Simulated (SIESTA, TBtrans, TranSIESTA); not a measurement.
# Transport through Ca(111) with the stacking steps - + - + -, part 2 of 5

Aim: how much does the transmission of Ca(111) with the stacking steps - + - + - hang on the level of theory, and what does each level cost? The current runs along the third cell vector; the first and last atoms are layers of the leads.

SIESTA 5.4.2, TranSIESTA 5.4.2 and TBtrans 5.4.2; PBE, numerical atomic orbitals (DZP), PseudoDojo norm-conserving files converted to PSML; other levels are named step by step (the session's first sound run).

So far. Step 2 (The electrode): SIESTA lists orbital radii in bohr. The longest on the lead's atoms, 8.41 bohr, is 4.45 Å, so two such orbitals overlap up to 8.90 Å; the nearest atoms of layers two apart are 12.95 Å apart. The projectors of the pseudopotentials let the Hamiltonian reach a little farther than the overlap. Step 3 (The junction at zero bias, case PBE, DZP): The open region is not held to a fixed charge; it ends 5.8e-4 electron over neutrality, which is small.

## (4) T(E) at 0 V, case PBE, DZP

This step: PBE, numerical atomic orbitals (DZP), PseudoDojo norm-conserving files converted to PSML; open system by non-equilibrium Green functions (TBtrans 5.4.2).

T(E) comes from the Green function of the saved Hamiltonian with both leads attached, energy by energy.

Input file TBT.fdf:

```
TS.Voltage 0 eV
%block TBT.k
  14 0 0 0.0
  0 14 0 0.0
  0 0 1 0.0
%endblock TBT.k
%block TBT.Contour.line
  from -1.02 eV to 1.02 eV
  delta 0.04 eV
  method mid-rule
%endblock TBT.Contour.line
TBT.T.Bulk true
TBT.DOS.Gf true
TBT.T.Eig 0
TBT.Elecs.Eta 0.0001 eV
%include DEV.fdf
```

Run with:

```bash
OMP_NUM_THREADS=1 mpirun -n 4 tbtrans TBT.fdf > dzp.tbt0.out
```

The program printed:

```text
[set-up: chosen lines alone; mixer, timer, moment and ruler lines and repeats of a warning are left out throughout]
                           *  WELCOME TO TBtrans  *
reinit: Reading from file TBT.fdf
reinit: System Label: DEV
tbt: Number of transport k-points = 100
tbt: Electronic temperature (reference)             =  300.0000 K
tbt: No applied bias
tbt:           >> Electrodes <<
tbt: >> Left
tbt:   Chemical shift                               =    0.000000 eV
tbt:   Electronic temperature                       =  300.000000 K
tbt:   Electrode self-energy imaginary Eta          =  0.1000E-03 eV
tbt: >> Right
tbt:   Chemical shift                               =    0.000000 eV
tbt:   Electronic temperature                       =  300.000000 K
tbt:   Electrode self-energy imaginary Eta          =  0.1000E-03 eV
ts:              >> TBtrans contour <<
 Left principal cell is perfect!
 Right principal cell is perfect!
Region (12): [A]-device
  [ 4 -- 15 ]
  [ 1 -- 3 ]
  [ 4 -- 5 ]
  [ 16 -- 18 ]
  [ 14 -- 15 ]
Region (7): [TRI] device region
tbt: [memory] sum of electrode and sparse: 1.124 MB
tbt: Estimated file size of DEV.TBT.nc: 3.217 MB
[...]
Currents (ensure entire Fermi function window):
Left -> Right, V [V] / I [A]:  0.00000     V /  0.00000     A
Left -> Right, V [V] / P [W]:  0.00000     V /  0.00000     W
```

Wall time 3.4 s (4 MPI ranks of AMD EPYC 9B45 (Zen 5), shared host); peak memory 0.17 GiB.

Numbers from this step:

```
transmission at the Fermi level : 0.9995
open channels of the lead       : 1.198
conductance                     : 1.003 G₀
conductance per area            : 5.89e14 S/m²
```

One spin. The transmission by energy, zero at the Fermi level:

energy (eV), transmission and a bar from the least value:
```
   -1.000       0.99 #############
   -0.960       0.99 #############
   -0.880       1.01 ###############
   -0.840       1.07 ###################
   -0.800       0.95 ##########
   -0.720       1.03 ################
   -0.680       1.06 ##################
   -0.640       1.06 ##################
   -0.600       1.11 ######################
   -0.560       1.06 ##################
   -0.520       1.05 ##################
   -0.440       1.07 ###################
   -0.400       1.06 ##################
   -0.360       1.07 ###################
   -0.280       0.99 #############
   -0.240       0.99 #############
   -0.200       0.98 ############
   -0.120       0.96 ###########
   -0.080       0.96 ###########
   -0.040       1.00 #############
    0.000       1.00 ##############
    0.040       1.05 #################
    0.080       0.96 ###########
    0.120       0.97 ###########
    0.200       0.92 #######
    0.240       0.90 ######
    0.280       0.92 ########
    0.360       0.89 #####
    0.400       0.85 ##
    0.440       0.85 ##
    0.520       0.82 
    0.560       0.82 
    0.640       0.92 ########
    0.680       0.98 ############
    0.720       1.10 #####################
    0.800       1.10 ######################
    0.840       1.12 #######################
    0.880       1.19 ############################
    0.960       1.21 ##############################
    1.000       1.20 #############################
```

At the mean Fermi level; k in fractions of b1, b2. Transmission by k, the first 40 of 100 rows:

| k1 | k2 | weight | t |
| --- | --- | --- | --- |
| -0.4286 | -1.24e-17 | 0.0102 | 1.509 |
| -0.3571 | 9.60e-18 | 0.0102 | 0.9971 |
| -0.2857 | -7.14e-18 | 0.0102 | 6.80e-8 |
| -0.2143 | -6.22e-18 | 0.0102 | 0.9995 |
| -0.1429 | -3.57e-18 | 0.0102 | 0.9999 |
| -0.07143 | -1.79e-18 | 0.0102 | 0.9999 |
| 0 | 0 | 0.005102 | 0.9999 |
| 0.5 | 2.05e-17 | 0.005102 | 1.792 |
| -0.4286 | 0.07143 | 0.0102 | 1.683 |
| -0.3571 | 0.07143 | 0.0102 | 0.9337 |
| -0.2857 | 0.07143 | 0.0102 | 0.9974 |
| -0.2143 | 0.07143 | 0.0102 | 5.82e-6 |
| -0.1429 | 0.07143 | 0.0102 | 0.9997 |
| -0.07143 | 0.07143 | 0.0102 | 0.9999 |
| 0 | 0.07143 | 0.0102 | 0.9999 |
| 0.07143 | 0.07143 | 0.0102 | 0.9999 |
| 0.1429 | 0.07143 | 0.0102 | 0.9999 |
| 0.2143 | 0.07143 | 0.0102 | 0.9997 |
| 0.2857 | 0.07143 | 0.0102 | 5.81e-6 |
| 0.3571 | 0.07143 | 0.0102 | 0.9974 |
| 0.4286 | 0.07143 | 0.0102 | 0.9338 |
| 0.5 | 0.07143 | 0.0102 | 1.683 |
| -0.4286 | 0.1429 | 0.0102 | 1.592 |
| -0.3571 | 0.1429 | 0.0102 | 1.077 |
| -0.2857 | 0.1429 | 0.0102 | 0.994 |
| -0.2143 | 0.1429 | 0.0102 | 0.9852 |
| -0.1429 | 0.1429 | 0.0102 | 0.9898 |
| -0.07143 | 0.1429 | 0.0102 | 0.9997 |
| 0 | 0.1429 | 0.0102 | 0.9999 |
| 0.07143 | 0.1429 | 0.0102 | 0.9999 |
| 0.1429 | 0.1429 | 0.0102 | 0.9999 |
| 0.2143 | 0.1429 | 0.0102 | 0.9997 |
| 0.2857 | 0.1429 | 0.0102 | 0.9898 |
| 0.3571 | 0.1429 | 0.0102 | 0.9852 |
| 0.4286 | 0.1429 | 0.0102 | 0.994 |
| 0.5 | 0.1429 | 0.0102 | 1.077 |
| -0.4286 | 0.2143 | 0.0102 | 1.155 |
| -0.3571 | 0.2143 | 0.0102 | 1.155 |
| -0.2857 | 0.2143 | 0.0102 | 0.9967 |
| -0.2143 | 0.2143 | 0.0102 | 0.9908 |

Mulliken DOS an atom, one spin over height of the atomic layer and energy from the Fermi level.

Values in states/eV, 22 rows by 12 columns, each cell a mean:
```
0.407 0.314 0.340 0.297 0.331 0.331 0.297 0.340 0.312 0.344 0.345 0.412
0.428 0.354 0.346 0.296 0.296 0.297 0.295 0.343 0.348 0.375 0.400 0.466
0.372 0.303 0.293 0.274 0.282 0.282 0.273 0.294 0.303 0.312 0.322 0.378
0.421 0.352 0.319 0.291 0.265 0.265 0.291 0.317 0.347 0.372 0.377 0.417
0.424 0.341 0.326 0.308 0.322 0.323 0.309 0.325 0.340 0.399 0.409 0.434
0.416 0.399 0.405 0.407 0.460 0.460 0.408 0.407 0.399 0.382 0.369 0.380
0.307 0.276 0.297 0.309 0.292 0.292 0.309 0.297 0.276 0.263 0.265 0.327
0.317 0.318 0.318 0.362 0.358 0.358 0.362 0.317 0.315 0.286 0.284 0.297
0.365 0.327 0.313 0.316 0.311 0.312 0.316 0.312 0.325 0.342 0.357 0.373
0.333 0.302 0.310 0.291 0.289 0.289 0.290 0.310 0.301 0.306 0.310 0.350
0.350 0.309 0.314 0.308 0.312 0.311 0.308 0.314 0.308 0.321 0.316 0.337
0.323 0.286 0.279 0.263 0.261 0.261 0.262 0.279 0.285 0.308 0.316 0.324
0.326 0.307 0.288 0.285 0.271 0.272 0.287 0.288 0.305 0.319 0.327 0.350
0.314 0.295 0.289 0.273 0.255 0.254 0.271 0.288 0.293 0.302 0.300 0.314
0.324 0.291 0.308 0.304 0.276 0.274 0.302 0.309 0.293 0.320 0.322 0.314
0.332 0.313 0.309 0.301 0.311 0.312 0.304 0.313 0.317 0.321 0.319 0.334
0.316 0.313 0.306 0.289 0.284 0.281 0.281 0.293 0.301 0.321 0.332 0.327
0.325 0.321 0.311 0.294 0.285 0.282 0.287 0.304 0.313 0.330 0.341 0.335
0.267 0.257 0.256 0.254 0.252 0.252 0.254 0.256 0.256 0.261 0.262 0.267
0.277 0.276 0.270 0.260 0.255 0.256 0.261 0.268 0.271 0.278 0.284 0.282
0.269 0.269 0.261 0.251 0.247 0.245 0.246 0.256 0.265 0.275 0.284 0.280
0.254 0.247 0.242 0.245 0.241 0.241 0.244 0.242 0.247 0.255 0.248 0.247
```
Columns: height of the atomic layer (Å) from 11.2 to 46.2; rows upwards: energy from the Fermi level (eV) from -1 to 1.

One spin. The open channels of the lead by energy, zero at the Fermi level:

energy (eV), open channels of the lead and a bar from the least value:
```
   -1.000       0.99 ###
   -0.960       0.99 ###
   -0.880       1.01 #####
   -0.840       1.08 #########
   -0.800       0.95 
   -0.720       1.05 #######
   -0.680       1.08 #########
   -0.640       1.08 #########
   -0.560       1.08 #########
   -0.520       1.08 #########
   -0.440       1.11 ###########
   -0.400       1.11 ###########
   -0.360       1.14 ##############
   -0.280       1.11 ###########
   -0.240       1.11 ###########
   -0.200       1.11 ###########
   -0.120       1.14 ##############
   -0.080       1.14 ##############
   -0.040       1.20 ##################
    0.000       1.20 ##################
    0.040       1.26 #######################
    0.080       1.20 ##################
    0.120       1.20 ##################
    0.200       1.15 ###############
    0.240       1.12 #############
    0.280       1.12 #############
    0.360       1.06 ########
    0.400       1.03 ######
    0.440       1.15 ###############
    0.520       0.98 ##
    0.560       1.11 ###########
    0.640       1.17 ################
    0.680       1.23 #####################
    0.720       1.35 ##############################
    0.800       1.29 #########################
    0.840       1.35 ##############################
    0.880       1.35 ##############################
    0.960       1.35 ##############################
    1.000       1.29 #########################
```

One spin; device region. The density of states, device by energy, zero at the Fermi level; read off at these points:

energy (eV), density of states, device (states/eV) and a bar from the least value:
```
   -1.000       2.96 #
   -0.920       2.84 
   -0.800       2.86 
   -0.720       3.08 ##
   -0.600       4.36 #############
   -0.520       3.47 ######
   -0.440       4.07 ###########
   -0.320       3.75 ########
   -0.240       3.47 #####
   -0.160       3.88 #########
   -0.040       3.49 ######
    0.000       3.50 ######
    0.040       4.02 ##########
    0.160       3.74 ########
    0.240       3.97 ##########
    0.320       3.78 ########
    0.440       3.61 #######
    0.480       5.50 #######################
    0.520       3.76 ########
    0.560       6.29 ##############################
    0.600       3.61 #######
    0.720       4.37 #############
    0.800       3.64 #######
    0.880       4.65 ################
    0.920       4.21 ############
    1.000       4.06 ###########
```

The conductance is 1.00 G0. By hand: With G0 = 2e²/h = 77.48 µS, G = 1.00 × 77.48 µS = 77.7 µS, a resistance of 12.9 kΩ a cell. Per area that is a resistance of 0.00170 Ω µm², or 0.287 fΩ m² once the contact resistance of the lead's 1.206 channels (thermal mean) is taken off.

## (5) Self-consistent junction, 0 V

This step: PBE, numerical atomic orbitals (DZ), PseudoDojo norm-conserving files converted to PSML; open system by non-equilibrium Green functions (TranSIESTA 5.4.2).

Changed here: basis DZ. A smaller basis is cheaper as a rule and a larger one more complete; the conductance shows what that is worth. The electrode was run again at this level first.

Input file DEV.fdf:

```
SystemLabel DEV
NumberOfAtoms 18
NumberOfSpecies 1
%block ChemicalSpeciesLabel
  1 20 Ca
%endblock ChemicalSpeciesLabel
LatticeConstant 1.0 Ang
%block LatticeVectors
  3.903229 0.000000 0.000000
  1.951615 3.380296 0.000000
  0.000000 0.000000 57.365523
%endblock LatticeVectors
AtomicCoordinatesFormat Ang
%block AtomicCoordinatesAndAtomicSpecies
  0.000000 0.000000 1.593487 1
  1.951615 1.126765 4.780460 1
  3.903229 2.253531 7.967434 1
  0.000000 0.000000 11.154407 1
  1.951615 1.126765 14.341381 1
  3.903229 2.253531 17.528354 1
  1.951615 1.126765 20.715328 1
  3.903229 2.253531 23.902301 1
  1.951615 1.126765 27.089275 1
  3.903229 2.253531 30.276248 1
  1.951615 1.126765 33.463222 1
  3.903229 2.253531 36.650195 1
  0.000000 0.000000 39.837169 1
  1.951615 1.126765 43.024142 1
  3.903229 2.253531 46.211116 1
  0.000000 0.000000 49.398089 1
  1.951615 1.126765 52.585063 1
  3.903229 2.253531 55.772036 1
%endblock AtomicCoordinatesAndAtomicSpecies
XC.Functional GGA
XC.Authors PBE
PAO.BasisSize DZ
PAO.EnergyShift 0.01 Ry
PAO.SplitNorm 0.15
Mesh.Cutoff 300 Ry
ElectronicTemperature 300 K
Spin non-polarized
MaxSCFIterations 200
SCF.MustConverge true
SCF.DM.Tolerance 0.002
SCF.H.Tolerance 0.03 eV
TS.SCF.DM.Tolerance 0.0001
TS.SCF.H.Tolerance 2.205e-04 Ry
SCF.Mixer.Method Pulay
SCF.Mixer.Weight 0.05
SCF.Mixer.History 10
WriteMullikenPop 1
%block kgrid.MonkhorstPack
  8 0 0 0.0
  0 8 0 0.0
  0 0 2 0.0
%endblock kgrid.MonkhorstPack
%block TS.Elecs
  Left
  Right
%endblock TS.Elecs
%block TS.Elec.Left
  HS ELEC.TSHS
  DM-init bulk
  chemical-potential Left
  semi-inf-direction -A3
  electrode-position 1
  bulk true
  Eta 0.0001 eV
  Out-of-core true
  tbt.Out-of-core false
%endblock TS.Elec.Left
%block TS.Elec.Right
  HS ELEC.TSHS
  DM-init bulk
  chemical-potential Right
  semi-inf-direction +A3
  electrode-position end -1
  bulk true
  Eta 0.0001 eV
  Out-of-core true
  tbt.Out-of-core false
%endblock TS.Elec.Right
%block TS.ChemPots
  Left
  Right
%endblock TS.ChemPots
%block TS.ChemPot.Left
  mu V/2
  contour.eq
    begin
      C-Left
      T-Left
    end
%endblock TS.ChemPot.Left
%block TS.Contour.C-Left
  part circle
  from -70.0 eV + V/2 to -10 kT + V/2
  points 40
  method g-legendre
%endblock TS.Contour.C-Left
%block TS.Contour.T-Left
  part tail
  from prev to inf
  points 10
  method g-fermi
%endblock TS.Contour.T-Left
%block TS.ChemPot.Right
  mu -V/2
  contour.eq
    begin
      C-Right
      T-Right
    end
%endblock TS.ChemPot.Right
%block TS.Contour.C-Right
  part circle
  from -70.0 eV - V/2 to -10 kT - V/2
  points 40
  method g-legendre
%endblock TS.Contour.C-Right
%block TS.Contour.T-Right
  part tail
  from prev to inf
  points 10
  method g-fermi
%endblock TS.Contour.T-Right
TS.Elecs.Neglect.Principal true
TS.Contours.Eq.Pole 2.5 eV
%block TS.Contours.nEq
  neq
%endblock TS.Contours.nEq
%block TS.Contour.nEq.neq
  part line
  from -|V|/2 - 5 kT to |V|/2 + 5 kT
  delta 0.02 eV
  method mid-rule
%endblock TS.Contour.nEq.neq
Diag.ParallelOverK true
SaveElectrostaticPotential true
DM.UseSaveDM true
SolutionMethod transiesta
TS.Voltage 0 eV
TS.SCF.dQ.Converge false
TS.Contours.nEq.Eta 0.005 eV
```

Run with:

```bash
OMP_NUM_THREADS=1 mpirun -n 4 siesta DEV.fdf > dz.scf0.out
```

The program printed:

```text
[...]
initatomlists: Number of atoms, orbitals, and projectors:     18   108   324
siesta: k-grid: Number of k-points = 77
ts: Voltage                                         =    0.0000 Volts
Attempting to read DM, EDM from TSDE file... Failed...
Attempting to read DM from file... Failed...
InitMesh: MESH = 36 x 36 x 600 = 777600
[...]
iscf     Eharris(eV)        E_KS(eV)     FreeEng(eV)     dDmax    Ef(eV) dHmax(eV)
[...]
ts-scf:    8   -21635.734257   -21635.731578   -21635.731578  0.001464  2.767498  0.013007
ts-q:   121.140    31.147    -1.127    31.147    -1.128  0.323E-01
ts-scf:    9   -21635.728549   -21635.730093   -21635.730093  0.000929  2.767498  0.003080
mix: Pulay -- inversion failed, > SVD [rank/size] 4 / 8
ts-q:   121.140    31.147    -1.127    31.147    -1.128  0.322E-01
ts-scf:   10   -21635.729130   -21635.729621   -21635.729621  0.000269  2.767498  0.000067
ts-q:   121.140    31.147    -1.127    31.147    -1.128  0.322E-01
ts-scf:   11   -21635.729616   -21635.729619   -21635.729619  0.000003  2.767498  0.000061
[...]
SCF Convergence by DM+H criterion
max |DM_out - DM_in|         :     0.0000029331
max |H_out - H_in|      (eV) :     0.0000605298
     Q(TS) - Q(dev)          :     0.0321991132
SCF cycle converged after 11 iterations
Total charge                  [Q]  :    180.03220
Excess charge                [dQ]  :  3.21991E-02
siesta:         Total =  -18914.854668
siesta:         Fermi =       2.767498
Job completed
```

The job ended after 6.8 s (4 MPI ranks; peak memory 0.8 GiB).

The run finished with changed settings (basis = "DZ"); it serves as a test.

At this level the lead has no channel at the Fermi level, though it is a metal at the first level: this basis is too small to describe it, and what T shows is the broadening's floor.

The two runs compared:

| quantity | this run | sound run | difference |
| --- | --- | --- | --- |
| orbitals | 108 | 162 | -54 |
| excess charge of the open region (e) | 0.0322 | 5.790e-4 | 0.0316 |

One result that differs is the excess charge of the open region, 0.0322 e against 5.8e-4 e.

## (6) T(E) at 0 V

This step: PBE, numerical atomic orbitals (DZ), PseudoDojo norm-conserving files converted to PSML; open system by non-equilibrium Green functions (TBtrans 5.4.2).

TBT.fdf is that of step 4.

Run with:

```bash
OMP_NUM_THREADS=1 mpirun -n 4 tbtrans TBT.fdf > dz.tbt0.out
```

The program printed:

```text
[set-up: chosen lines alone; mixer, timer, moment and ruler lines and repeats of a warning are left out throughout]
                           *  WELCOME TO TBtrans  *
reinit: Reading from file TBT.fdf
reinit: System Label: DEV
tbt: Number of transport k-points = 100
tbt: Electronic temperature (reference)             =  300.0000 K
tbt: No applied bias
tbt:           >> Electrodes <<
tbt: >> Left
tbt:   Chemical shift                               =    0.000000 eV
tbt:   Electronic temperature                       =  300.000000 K
tbt:   Electrode self-energy imaginary Eta          =  0.1000E-03 eV
tbt: >> Right
tbt:   Chemical shift                               =    0.000000 eV
tbt:   Electronic temperature                       =  300.000000 K
tbt:   Electrode self-energy imaginary Eta          =  0.1000E-03 eV
ts:              >> TBtrans contour <<
 Left principal cell is perfect!
 Right principal cell is perfect!
Region (12): [A]-device
  [ 4 -- 15 ]
  [ 1 -- 3 ]
  [ 4 -- 5 ]
  [ 16 -- 18 ]
  [ 14 -- 15 ]
Region (7): [TRI] device region
tbt: [memory] sum of electrode and sparse: 257.781 kB
tbt: Estimated file size of DEV.TBT.nc: 2.166 MB
[...]
Currents (ensure entire Fermi function window):
Left -> Right, V [V] / I [A]:  0.00000     V /  0.00000     A
Left -> Right, V [V] / P [W]:  0.00000     V /  0.00000     W
```

The job ended after 1.3 s (4 MPI ranks; peak memory 0.18 GiB).

The run finished with changed settings (basis = "DZ"); it serves as a test.

At this level the lead has no channel at the Fermi level, though it is a metal at the first level: this basis is too small to describe it, and what T shows is the broadening's floor.

## (7) The junction at zero bias, case functional LDA

This step: LDA, numerical atomic orbitals (DZP), PseudoDojo norm-conserving files converted to PSML; open system by non-equilibrium Green functions (TranSIESTA 5.4.2).

Changed here: functional LDA. The functional moves the levels of the channel against the Fermi level. The electrode was run again at this level first.

DEV.fdf: that of step 5 with these lines changed.

```diff
@@ -33,5 +33,5 @@
 %endblock AtomicCoordinatesAndAtomicSpecies
-XC.Functional GGA
-XC.Authors PBE
-PAO.BasisSize DZ
+XC.Functional LDA
+XC.Authors PW92
+PAO.BasisSize DZP
 PAO.EnergyShift 0.01 Ry
```

Run with:

```bash
OMP_NUM_THREADS=1 mpirun -n 4 siesta DEV.fdf > lda.scf0.out
```

The program printed:

```text
[...]
initatomlists: Number of atoms, orbitals, and projectors:     18   162   324
siesta: k-grid: Number of k-points = 77
ts: Voltage                                         =    0.0000 Volts
Attempting to read DM, EDM from TSDE file... Failed...
Attempting to read DM from file... Failed...
InitMesh: MESH = 36 x 36 x 600 = 777600
[...]
iscf     Eharris(eV)        E_KS(eV)     FreeEng(eV)     dDmax    Ef(eV) dHmax(eV)
[...]
ts-scf:    8   -21547.180871   -21547.185370   -21547.185370  0.000422 -3.560962  0.008959
[...]
ts-scf:   10   -21547.177807   -21547.179057   -21547.179057  0.000126 -3.560962  0.001748
ts-q:   119.778    29.778     0.223    29.778     0.222  0.122E-02
ts-scf:   11   -21547.178957   -21547.178997   -21547.178997  0.000068 -3.560962  0.001749
[...]
SCF Convergence by DM+H criterion
max |DM_out - DM_in|         :     0.0000676306
max |H_out - H_in|      (eV) :     0.0017494355
     Q(TS) - Q(dev)          :     0.0012247704
SCF cycle converged after 11 iterations
Total charge                  [Q]  :    180.00122
Excess charge                [dQ]  :  1.22477E-03
siesta:         Total =  -18917.810251
siesta:         Fermi =      -3.560962
Job completed
```

Run time: 13 s. Hardware: 4 MPI ranks; peak memory 0.91 GiB.

The open region is not held to a fixed charge; it ends 0.0012 electron over neutrality, which is small.

(Part 2 of 5 ends here.)

[Logs are printed without paths, hosts, clocks, repeated set-up lines and the standing remarks that a program may print on its own settings, such as how far it seeks lower states.]

[Hosts, paths, dates, database ids (printed as entryN), source tags and the programs' standing remarks are cut or masked in the printed files.]

[The hand estimate by Mott's formula is printed only where it lies within 25 % of the full integral.]
